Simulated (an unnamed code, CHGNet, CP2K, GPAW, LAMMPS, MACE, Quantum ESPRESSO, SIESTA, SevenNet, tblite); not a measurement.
# CP2K runs on glassy 69SiO2-19Al2O3-6SrO-6Li2O (mol %) (106 atoms), part 3 of 3

Aim: run glassy 69SiO2-19Al2O3-6SrO-6Li2O (mol %) (106 atoms) in CP2K and see how near its forces come to a plane-wave reference.

Program: CP2K 2026.2; the method stands at each step. Banners, paths, timers and routine set-up lines are dropped from the logs unmarked, and long logs keep their key lines alone; longer cuts are marked.

So far. Step 6 (PBE, SZV-MOLOPT-SR, 600/50 Ry, TRS4 filter 1e-06, SCF …): Against the first run (7.5 %), the force difference from the reference is 70 % (5 SCF steps against 35). Step 7 (LDA, DZVP-MOLOPT-SR, 600/50 Ry, OT DIIS): Against the first run (7.5 %), the force difference from the reference is 16 %; the model has changed, so this is no error of the program alone.

### Step 8. PBE, DZVP-MOLOPT-SR, 600/50 Ry, diagonalisation

Method: Kohn-Sham DFT, PBE, GTH-PBE pseudopotentials, Gaussian and plane waves, DZVP-MOLOPT-SR-GTH, diagonalisation.

input.inp

```
&GLOBAL
  PROJECT cell
  RUN_TYPE ENERGY_FORCE
  PRINT_LEVEL LOW
&END GLOBAL
&FORCE_EVAL
  METHOD QS
  STRESS_TENSOR ANALYTICAL
  &DFT
    BASIS_SET_FILE_NAME BASIS_MOLOPT
    POTENTIAL_FILE_NAME GTH_POTENTIALS
    &MGRID
      CUTOFF 600
      REL_CUTOFF 50
      NGRIDS 5
    &END MGRID
    &QS
      EPS_DEFAULT 1.0E-12
    &END QS
    &SCF
      SCF_GUESS ATOMIC
      EPS_SCF 1.0E-06
      MAX_SCF 200
      ADDED_MOS 14
      &DIAGONALIZATION
        ALGORITHM STANDARD
      &END DIAGONALIZATION
      &SMEAR ON
        METHOD FERMI_DIRAC
        ELECTRONIC_TEMPERATURE [K] 580
      &END SMEAR
      &MIXING
        METHOD BROYDEN_MIXING
        ALPHA 0.3
        NBROYDEN 8
      &END MIXING
      &PRINT
        &RESTART OFF
        &END RESTART
      &END PRINT
    &END SCF
    &XC
      &XC_FUNCTIONAL PBE
      &END XC_FUNCTIONAL
    &END XC
    &PRINT
      &MULLIKEN ON
      &END MULLIKEN
      &LOWDIN ON
      &END LOWDIN
      &MO ON
        EIGENVALUES T
        OCCUPATION_NUMBERS T
        MO_INDEX_RANGE 265 288
        &EACH
          QS_SCF 0
        &END EACH
        ADD_LAST NUMERIC
      &END MO
    &END PRINT
  &END DFT
  &SUBSYS
    &CELL
      A 11.65850 0.00000 0.00000
      B 0.00000 11.65850 0.00000
      C 0.00000 0.00000 11.65850
    &END CELL
    &COORD
      SCALED
[... 106 atom lines left out: the same atoms as in the first run ...]
    &END COORD
    &KIND Si
      BASIS_SET DZVP-MOLOPT-SR-GTH-q4
      POTENTIAL GTH-PBE-q4
    &END KIND
    &KIND Al
      BASIS_SET DZVP-MOLOPT-SR-GTH-q3
      POTENTIAL GTH-PBE-q3
    &END KIND
    &KIND Sr
      BASIS_SET DZVP-MOLOPT-SR-GTH-q10
      POTENTIAL GTH-PBE-q10
    &END KIND
    &KIND Li
      BASIS_SET DZVP-MOLOPT-SR-GTH-q3
      POTENTIAL GTH-PBE-q3
    &END KIND
    &KIND O
      BASIS_SET DZVP-MOLOPT-SR-GTH-q6
      POTENTIAL GTH-PBE-q6
    &END KIND
  &END SUBSYS
  &PRINT
    &FORCES ON
    &END FORCES
    &STRESS_TENSOR ON
    &END STRESS_TENSOR
  &END PRINT
&END FORCE_EVAL
```

Run with:

```
> OMP_NUM_THREADS=1 mpirun -np 4 cp2k.psmp -i input.inp > output.txt
```

Numbers of over 12 decimals in the logs are rounded to 6 here.

Log:

```text
CP2K| version string:                                       CP2K version 2026.2
 CP2K| Input file name                                                 input.inp
 GLOBAL| Basis set file name                                        BASIS_MOLOPT
 GLOBAL| Potential file name                                      GTH_POTENTIALS
 GLOBAL| Run type                                                   ENERGY_FORCE
 GLOBAL| Total number of message passing processes                             4
 GLOBAL| Number of threads for this process                                    1
[... lines left out ...]
                        Smear method:                                FERMI_DIRAC
[... lines left out ...]
 Number of electrons:                                                        552
[... lines left out ...]
  Step     Update method    Convergence         Total energy    Change
[... lines left out ...]
  *** SCF run converged in    18 steps ***
[... lines left out ...]
  Fermi energy:                                                 0.132518
  Total energy:                                             -1266.480523
  Total energy (extrapolated to T->0):                      -1266.480523
[... lines left out ...]
 MO| E(Fermi):            0.132518 a.u.          3.605991 eV
[... lines left out ...]
     105     O        5          6.514932                             -0.514932
     106     O        5          6.354993                             -0.354993
 # Total charge                            552.000000                  0.000000
 ENERGY| Total FORCE_EVAL ( QS ) energy [hartree]          -1266.480502
 FORCES| Atomic forces [hartree/bohr]
 FORCES|   Atom     x               y               z               |f|
 FORCES|      1 -8.51790726E-03 -1.36537376E-02 -4.78704215E-02   5.05030351E-02
 FORCES|      2  3.30681739E-02  1.28890892E-02 -5.62108478E-03   3.59336798E-02
 FORCES|      3  3.48441847E-03  1.19045206E-02 -3.49862260E-02   3.71200053E-02
[...]
FORCES|    105 -1.02084121E-02  2.25583133E-02 -1.79009268E-02   3.05537617E-02
 FORCES|    106 -9.48405481E-03  6.01787969E-03  1.98007550E-02   2.27647110E-02
 FORCES| Sum    -4.90197255E-03 -2.33315286E-03 -4.05255301E-04
 FORCES| Total atomic force                                       5.44400303E-03
 STRESS| Analytical stress tensor [bar]
 STRESS|                        x                   y                   z
 STRESS|      x        2.92001765297E+04   1.32371473728E+04   1.13501138890E+04
 STRESS|      y        1.32371473728E+04  -2.48787066267E+03  -4.01291592584E+03
 STRESS|      z        1.13501138890E+04  -4.01291592584E+03   2.47712144219E+04
 STRESS| 1/3 Trace                                             1.71611734296E+04
```

Against the reference:

| Property | Result |
| --- | --- |
| r.m.s. force component | 1.293 eV/Å |
| r.m.s. difference of force components | 100.1 meV/Å |
| longest difference of force vectors | 455.9 meV/Å |
| force difference over r.m.s. force | 7.548 % |
| slope of forces against the reference's | 0.9731 |
| correlation of force components | 0.9974 |
| gap (highest filled to lowest empty level) | 2.837 eV |
| gap difference | -0.0783 eV |
| pressure | 1.716 GPa |
| pressure difference | -0.1429 GPa |
| energy less the same-level run's | 0 meV/atom |
| r.m.s. force difference from the same-level run | 0.074 meV/Å |

Against the first run (7.5 %), the force difference from the reference is 7.5 % (18 SCF steps against 35): another solver or mixer reaches the same state.

### Step 9. PBE, DZVP-MOLOPT-SR, 420/50 Ry, OT DIIS

Method: Kohn-Sham DFT, PBE, GTH-PBE pseudopotentials, Gaussian and plane waves, DZVP-MOLOPT-SR-GTH, orbital transformation.

Edit input.inp of step 8 so:

```diff
@@ -12,5 +12,4 @@
     &MGRID
-      CUTOFF 600
+      CUTOFF 420
       REL_CUTOFF 50
-      NGRIDS 5
     &END MGRID
@@ -22,16 +21,12 @@
       EPS_SCF 1.0E-06
-      MAX_SCF 200
-      ADDED_MOS 14
-      &DIAGONALIZATION
-        ALGORITHM STANDARD
-      &END DIAGONALIZATION
-      &SMEAR ON
-        METHOD FERMI_DIRAC
-        ELECTRONIC_TEMPERATURE [K] 580
-      &END SMEAR
-      &MIXING
-        METHOD BROYDEN_MIXING
-        ALPHA 0.3
-        NBROYDEN 8
-      &END MIXING
+      MAX_SCF 30
+      &OT
+        MINIMIZER DIIS
+        PRECONDITIONER FULL_ALL
+        ENERGY_GAP 0.001
+      &END OT
+      &OUTER_SCF
+        EPS_SCF 1.0E-06
+        MAX_SCF 8
+      &END OUTER_SCF
       &PRINT
@@ -50,11 +45,7 @@
       &END LOWDIN
-      &MO ON
-        EIGENVALUES T
-        OCCUPATION_NUMBERS T
-        MO_INDEX_RANGE 265 288
-        &EACH
-          QS_SCF 0
-        &END EACH
-        ADD_LAST NUMERIC
-      &END MO
+      &MO_CUBES
+        NHOMO 1
+        NLUMO 4
+        WRITE_CUBE F
+      &END MO_CUBES
     &END PRINT
@@ -68,3 +59,2 @@
     &COORD
-      SCALED
 [... 106 atom lines left out: the same atoms as in the first run ...]
```

Log:

```text
CP2K| version string:                                       CP2K version 2026.2
 CP2K| Input file name                                                 input.inp
 GLOBAL| Basis set file name                                        BASIS_MOLOPT
 GLOBAL| Potential file name                                      GTH_POTENTIALS
[... lines left out ...]
  Total energy:                                             -1266.481866
[... lines left out ...]
  Step     Update method    Convergence         Total energy    Change
[... lines left out ...]
  *** SCF run converged in     5 steps ***
[... lines left out ...]
  Total energy:                                             -1266.482882
[... lines left out ...]
  outer SCF loop converged in   2 iterations or   35 steps
[... lines left out ...]
 Fermi Energy [eV] :    2.176737
[... lines left out ...]
 OT| Eigensolver reached convergence in 231 iterations
[... lines left out ...]
 ENERGY| Total FORCE_EVAL ( QS ) energy [hartree]          -1266.482882
[... lines left out ...]
 FORCES|      1 -8.52647080E-03 -1.36467014E-02 -4.78697282E-02   5.05019212E-02
 FORCES|      2  3.30627162E-02  1.29086667E-02 -5.62013373E-03   3.59355365E-02
 FORCES|      3  3.50609458E-03  1.19287497E-02 -3.49892063E-02   3.71326316E-02
[...]
FORCES|    105 -9.03961179E-03  2.38916926E-02 -1.80206663E-02   3.12613495E-02
 FORCES|    106 -8.72708186E-03  1.03279694E-03  1.79867129E-02   2.00187530E-02
 FORCES| Sum     5.20503679E-04 -6.40734890E-03  1.04321369E-02
 FORCES| Total atomic force                                       1.22537555E-02
 STRESS| Analytical stress tensor [bar]
 STRESS|                        x                   y                   z
 STRESS|      x        2.94674303574E+04   1.32425130459E+04   1.13622063341E+04
 STRESS|      y        1.32425130459E+04  -2.13128538871E+03  -4.02962873815E+03
 STRESS|      z        1.13622063341E+04  -4.02962873815E+03   2.51524572140E+04
 STRESS| 1/3 Trace                                             1.74962007276E+04
```

Compared with the plane-wave run:

```
r.m.s. force component                           : 1.297 eV/Å
r.m.s. difference of force components            : 127 meV/Å
longest difference of force vectors              : 455.6 meV/Å
force difference over r.m.s. force               : 9.582 %
slope of forces against the reference's          : 0.9741
correlation of force components                  : 0.9956
gap (highest filled to lowest empty level) : 2.833 eV
gap difference                                   : -0.0828 eV
pressure                                         : 1.75 GPa
pressure difference                              : -0.1094 GPa
energy less the same-level run's                 : -0.6108 meV/atom
r.m.s. force difference from the same-level run  : 84.92 meV/Å
```

Against the first run (7.5 %), the force difference from the reference is 9.6 %: the grid matters here.

The forces add up to 0.63 eV/Å instead of zero, usually a sign of too coarse a grid.

### Step 10. A run with a doubtful setting

Edit input.inp of step 9 so:

```diff
@@ -12,4 +12,5 @@
     &MGRID
-      CUTOFF 420
+      CUTOFF 600
       REL_CUTOFF 50
+      NGRIDS 5
     &END MGRID
@@ -21,12 +22,15 @@
       EPS_SCF 1.0E-06
-      MAX_SCF 30
-      &OT
-        MINIMIZER DIIS
-        PRECONDITIONER FULL_ALL
-        ENERGY_GAP 0.001
-      &END OT
-      &OUTER_SCF
-        EPS_SCF 1.0E-06
-        MAX_SCF 8
-      &END OUTER_SCF
+      MAX_SCF 60
+      ADDED_MOS 14
+      &DIAGONALIZATION
+        ALGORITHM STANDARD
+      &END DIAGONALIZATION
+      &SMEAR ON
+        METHOD FERMI_DIRAC
+        ELECTRONIC_TEMPERATURE [K] 580
+      &END SMEAR
+      &MIXING
+        METHOD DIRECT_P_MIXING
+        ALPHA 0.8
+      &END MIXING
       &PRINT
@@ -45,7 +49,11 @@
       &END LOWDIN
-      &MO_CUBES
-        NHOMO 1
-        NLUMO 4
-        WRITE_CUBE F
-      &END MO_CUBES
+      &MO ON
+        EIGENVALUES T
+        OCCUPATION_NUMBERS T
+        MO_INDEX_RANGE 265 288
+        &EACH
+          QS_SCF 0
+        &END EACH
+        ADD_LAST NUMERIC
+      &END MO
     &END PRINT
```

Log:

```text
CP2K| version string:                                       CP2K version 2026.2
 CP2K| Input file name                                                 input.inp
 GLOBAL| Basis set file name                                        BASIS_MOLOPT
 GLOBAL| Potential file name                                      GTH_POTENTIALS
 GLOBAL| Run type                                                   ENERGY_FORCE
 GLOBAL| Total number of message passing processes                             4
 GLOBAL| Number of threads for this process                                    1
[... lines left out ...]
                        Smear method:                                FERMI_DIRAC
[... lines left out ...]
 Number of electrons:                                                        552
[... lines left out ...]
  Step     Update method    Convergence         Total energy    Change
[... lines left out ...]
  Core density on regular grids:              551.9999999996       -0.0000000004
  Total charge density on r-space grids:       -0.0000000003
  Total charge density g-space grids:          -0.0000000003
  Overlap energy of the core charge distribution:               1.35154e-06
  Self energy of the core charge distribution:              -3177.036278
  Core Hamiltonian energy:                                   1306.355657
  Hartree energy:                                            3473.709217
  Exchange-correlation energy:                               -320.013166
  Electronic entropic energy:                                  -0.00278053
  Fermi energy:                                                -5.757319
  Total energy:                                              1283.010904
  Total energy (extrapolated to T->0):                       1283.012294
 *   ___                                                                       *
 *  /   \                                                                      *
 * [ABORT]                                                                     *
 *  \___/     SCF run NOT converged. To continue the calculation regardless,   *
 *    |             please set the keyword IGNORE_CONVERGENCE_FAILURE.         *
 *  O/|                                                                        *
 * /| |                                                                        *
```

The run stopped without converging, so its numbers are no property of the system. The fault in the input: mixing far too strong (mixer DIRECT_P_MIXING and mixing weight 0.8).

### Step 11. The ladder

Differences are against the plane-wave reference, forces as r.m.s. over components; share is that over the reference's r.m.s. force, slope the least-squares factor from reference forces to these. Total energies of different programs have different zeros and aren't compared.

```tsv
run	Δ force, r.m.s. (meV/Å)	share (%)	slope	Δ pressure (GPa)	Δ gap (eV)	cores
reference	-	-	-	-	-	4
CP2K PBE, DZVP-MOLOPT-SR, 600/50 Ry, OT DIIS	100	7.55	0.973	-0.143	-0.0785	4
CP2K PBE, SZV-MOLOPT-SR, 600/50 Ry, TRS4 filter 1e-03, SCF 1e-04 (coarse)	932	70.3	1.338	17.3	-	2
CP2K PBE, SZV-MOLOPT-SR, 600/50 Ry, TRS4 filter 1e-04, SCF 1e-05 (coarse)	926	69.8	1.334	16.6	-	2
CP2K PBE, SZV-MOLOPT-SR, 600/50 Ry, OT DIIS (coarse)	921	69.5	1.334	16.5	-0.951	2
CP2K PBE, SZV-MOLOPT-SR, 600/50 Ry, TRS4 filter 1e-06, SCF 1e-06 (coarse)	928	70.0	1.337	16.5	-	2
CP2K LDA, DZVP-MOLOPT-SR, 600/50 Ry, OT DIIS	215	16.2	0.895	-6.27	-0.202	4
CP2K PBE, DZVP-MOLOPT-SR, 600/50 Ry, diagonalisation	100	7.55	0.973	-0.143	-0.0783	4
CP2K PBE, DZVP-MOLOPT-SR, 420/50 Ry, OT DIIS (coarse)	127	9.58	0.974	-0.109	-0.0828	4
```

Rows marked coarse were listed beforehand as settings not expected to be converged; some can still land near the reference.

Mean charges by element (e), by run and scheme:

```tsv
run	scheme	Si	Al	Sr	Li	O
CP2K PBE, DZVP-MOLOPT-SR, 600/50 Ry, OT DIIS	Mulliken	+0.80	+1.14	+1.36	+0.70	-0.56
CP2K LDA, DZVP-MOLOPT-SR, 600/50 Ry, OT DIIS	Mulliken	+0.61	+0.94	+1.28	+0.66	-0.45
CP2K PBE, DZVP-MOLOPT-SR, 600/50 Ry, diagonalisation	Mulliken	+0.80	+1.14	+1.36	+0.70	-0.56
CP2K PBE, DZVP-MOLOPT-SR, 420/50 Ry, OT DIIS	Mulliken	+0.80	+1.14	+1.36	+0.70	-0.56
```

Within one program, basis, potentials and functional, energies share a zero. Each run against its twin at the usual cutoff or grid and solver:

```tsv
run	twin	Δ energy (meV/atom)	Δ force, r.m.s. (meV/Å)
CP2K PBE, SZV-MOLOPT-SR, 600/50 Ry, TRS4 filter 1e-03, SCF 1e-04	SZV-MOLOPT-SR, 600/50 Ry, OT DIIS	34.8	54.6
CP2K PBE, SZV-MOLOPT-SR, 600/50 Ry, TRS4 filter 1e-04, SCF 1e-05	SZV-MOLOPT-SR, 600/50 Ry, OT DIIS	6.18	23.5
CP2K PBE, SZV-MOLOPT-SR, 600/50 Ry, TRS4 filter 1e-06, SCF 1e-06	SZV-MOLOPT-SR, 600/50 Ry, OT DIIS	0.0191	10.2
CP2K PBE, DZVP-MOLOPT-SR, 600/50 Ry, diagonalisation	DZVP-MOLOPT-SR, 600/50 Ry, OT DIIS	0	0.074
CP2K PBE, DZVP-MOLOPT-SR, 420/50 Ry, OT DIIS	DZVP-MOLOPT-SR, 600/50 Ry, OT DIIS	-0.611	84.9
```

### Step 12. Results

* nearest in forces: a tie at 7.5 % of 2 runs: CP2K PBE, DZVP-MOLOPT-SR, 600/50 Ry, OT DIIS; CP2K PBE, DZVP-MOLOPT-SR, 600/50 Ry, diagonalisation

The PBE runs in local orbitals, coarse settings apart, differ by 7.5 % in each run; basis, grid and potentials can all enter. Rows with another functional or a dispersion term differ by 16 % (CP2K LDA, DZVP-MOLOPT-SR, 600/50 Ry, OT DIIS), which mixes the change of model with differences of basis and potentials. Runs with settings chosen to be coarse differ by 9.6 % (CP2K PBE, DZVP-MOLOPT-SR, 420/50 Ry, OT DIIS) to 70 % (CP2K PBE, SZV-MOLOPT-SR, 600/50 Ry, TRS4 filter 1e-03, SCF 1e-04), their programs' other errors included. At the same functional, gaps differ from the reference's 2.92 eV by between -0.95 and -0.08 eV. In pressure, CP2K PBE, SZV-MOLOPT-SR, 600/50 Ry, TRS4 filter 1e-03, SCF 1e-04 misses by +17.3 GPa, at the same functional. Charges hang on program or settings: among these rows the mean for Al runs from +0.94 to +1.14 e. With TRS4, tightening the sparsity filter from 1e-03 to 1e-06, and the SCF threshold with it, takes the force difference from the cubic solver from 55 to 10 meV/Å. The reference's pressure holds the uncorrected Pulay stress of its 60 Ry basis, so small pressure differences, and their order, may be the reference's own error. The quench rate of 50 K/ps is many orders above laboratory rates, so the cell is likely richer in defects and strain than a real sample. The network of bonds at the start is that of the classical potential that made the cell, and needn't be the one that DFT or experiment would give. The reference's stress is far from hydrostatic: its diagonal is 3.1, -0.1, 2.5 GPa, compression counted positive. The electronic-structure runs sample only Γ, in a cell whose shortest periodic width is 12 Å.

[Also dropped from logs without a mark: logging warnings of Python, and SIESTA's first energy breakdown and zero terms.]

[Logs are printed without paths, hosts, clocks, repeated set-up lines and the standing remarks that a program may print on its own settings, such as how far it seeks lower states.]

[Hosts, paths, dates, database ids (printed as entryN), source tags and the programs' standing remarks are cut or masked in the printed files.]

[This study's Quantum ESPRESSO runs used version 7.5.]
